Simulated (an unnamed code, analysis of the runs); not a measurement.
# Transmission past a defect: Ir wire along [110], 3 atoms a period, Fe placed on top of one Ir, part 3 of 3

What does the defect do to the conductance?

unnamed code; DFT PBE, plane waves, PAW; relaxation of a wire's period (the session's first sound run).

So far, conductance of the junction (G₀): step 5 (transmission) 1.89. Also conductance of the lead as this run defines it (G₀): step 3 (the wire at its relaxed period) 6.27.

## Step 6: Landauer integrals (continued)

The two levels move by half the bias each and T(E) is held rigid. Table of current from the zero-bias T(E) by bias:

```
bias (V)  current from the zero-bias T(E) (μA)
   0.000                                     0
   0.100                                  14.3
   0.200                                  28.8
   0.300                                  44.5
   0.400                                  62.0
   0.500                                  81.4
   0.600                                   102
   0.700                                   123
   0.800                                   143
   0.900                                   160
   1.000                                   175
   1.100                                   190
   1.200                                   205
   1.300                                   221
   1.400                                   237
   1.500                                   253
   1.600                                   268
   1.700                                   282
   1.800                                   298
   1.900                                   314
```

By hand, Mott's formula: S = −(π²k²T/3e) d ln T/dE, and π²k²T/3e = 7.33 μV/K × eV at 300 K. The computed T is 3.78 at -0.070 eV and 3.58 at +0.070 eV (both spins added), so d ln T/dE ≈ -0.395 per eV and S ≈ 2.90 μV/K, against -2.95 from the integrals. The signs differ: ln T is not straight over the thermal window, so the sign is not firm.

The thermopower is -2.95 μV/K. The Lorenz ratio is 1.02, where the Wiedemann-Franz law gives 1. Moving the level by up to 0.1 eV either way gives -9.2 to 14 μV/K.

## Step 7: The same system on other settings: output.transmission.temperature = 200.0

This step: DFT PBE, plane waves, PAW; channels and complex bands of a perfect wire; changed: output.transmission.temperature = 200.0 (unnamed code).

System of this step: Ir wire along [110], 3 atoms a period. The cell holds 3 atoms: 3 Ir. Its edges and angles: a = 8.735 Å, b = 9.537 Å, c = 2.485 Å, α = 90.0°, β = 90.0°, γ = 90.0°. Vacuum lies along a and b. The structure's axis is c.

The atoms of the run on the perfect lead are kept and the input is varied, to see whether the result depends on it.

input.yaml reads:

```yaml
crystal:
  lattice:
    - [8.735, 0.0, 0.0]
    - [0.0, 9.537, 0.0]
    - [0.0, 0.0, 2.4854219058]
  atoms:
    - { symbol: Ir, position: [0.388449261, 0.369988682, 0.0] }
    - { symbol: Ir, position: [0.612340173, 0.499973956, 0.5] }
    - { symbol: Ir, position: [0.388449261, 0.629959231, 0.0] }
kpoints:
  mp_grid: { grid: [1, 1, 33] }
scf:
  occupations: { method: fermi_dirac, width: 0.05 }
hamiltonian:
  xc: pbe
output:
  transmission:
    e_range: [-1.26, 1.26]
    de: 0.035
    kmesh: [1, 1]
    reduced_basis: true
    leads: [[0, 0]]
    temperature: 200.0
basis:
  ecutwfc: "350 eV"
```

Command:

```sh
dft run input.yaml --threads 4 --pin off --max-ram 16384MiB --backend cpu --events-out ev --progress --plain --runs-dir out
```

Run time: 61 s. Hardware: 4 threads of Arm Neoverse V1, shared host; peak memory 0.85 GiB; 3.6 min of CPU time.

This step gave:

```
energy at zero smearing : -35798.8230 eV
```

Table of open channels of the lead, one spin by energy, zero at the Fermi level:

```
energy (eV)  open channels of the lead, one spin
      -1.26                                    7
      -1.19                                    6
      -1.08                                    5
      -1.01                                    5
      -0.91                                    4
      -0.84                                    4
      -0.73                                    6
      -0.67                                    6
      -0.56                                    7
      -0.49                                    9
      -0.39                                    6
      -0.32                                    8
      -0.21                                    8
      -0.14                                    8
      -0.04                                    6
       0.00                                    6
       0.04                                    6
       0.14                                    6
       0.21                                    7
       0.32                                    7
       0.39                                    5
       0.49                                    3
       0.56                                    5
       0.67                                    5
       0.73                                    5
       0.84                                    5
       0.91                                    5
       1.01                                    5
       1.08                                    5
       1.19                                    7
       1.26                                    7
```

It took 61 s against 74 s for the run it varies; the program gives no conductance for this window, step and temperature, so that result is lost.

The channels at the energy nearest the Fermi level, one spin stays within 0.2 % plus 0.001 of the run it varies.

## Step 8: What came out

```json
{"conductance of the perfect wire": "6.27 G₀", "conductance, Fe placed on top of one Ir": "1.89 G₀ (one error term of 54 %, so a rough value at best)", "thermopower, Fe placed on top of one Ir": "-2.95 μV/K (rough, as the conductance is)"}
```

**Reading.** Summed over the computed window, 37 % of the lead's open channels pass the defect; the conductance at 300 K is 1.89 G₀. With Fe placed on top of one Ir, 29 % of the conductance of that run's own lead (6.46 G₀) is left. A plain interpolation of the computed T(E) gives 1.85 G₀ for that run; the program's 1.89 G₀ comes from its own average, which also places band edges between the computed energies. Transport is coherent and elastic here: the atoms are frozen, so scattering by vibrations plays no part. In the perfect wire the moments were started parallel, and no opposed start was run. With Fe placed on top of one Ir several atoms of the wire itself moved far in the relaxation, so the changed stretch between the held leads may scatter as well as the defect. Adsorbates are named by the site where they were placed; the distances after each relaxation show where they ended. The free region is short: held atoms still bear up to 1.2 eV/Å after a relaxation. Spin-orbit coupling is left out, which matters for the bands of heavy atoms. No search over magnetic orders was made; another may lie lower. In 1 run the program finds the step of the lead's Hamiltonian too large, so longer leads may change the transmission. One term of the program's error estimate for a conductance, of a junction or of the perfect wire, reaches 54 % in this session. The adsorbed Fe moved by 3.5 Å in the relaxation, so the site named is where it was put. A cutoff under the files' recommended one was taken to save time; its effect on T(E) was not tested here.

[Logs are printed without paths, hosts, clocks, repeated set-up lines and the standing remarks that a program may print on its own settings, such as how far it seeks lower states.]

[Hosts, paths, dates, database ids (printed as entryN), source tags and the programs' standing remarks are cut or masked in the printed files.]
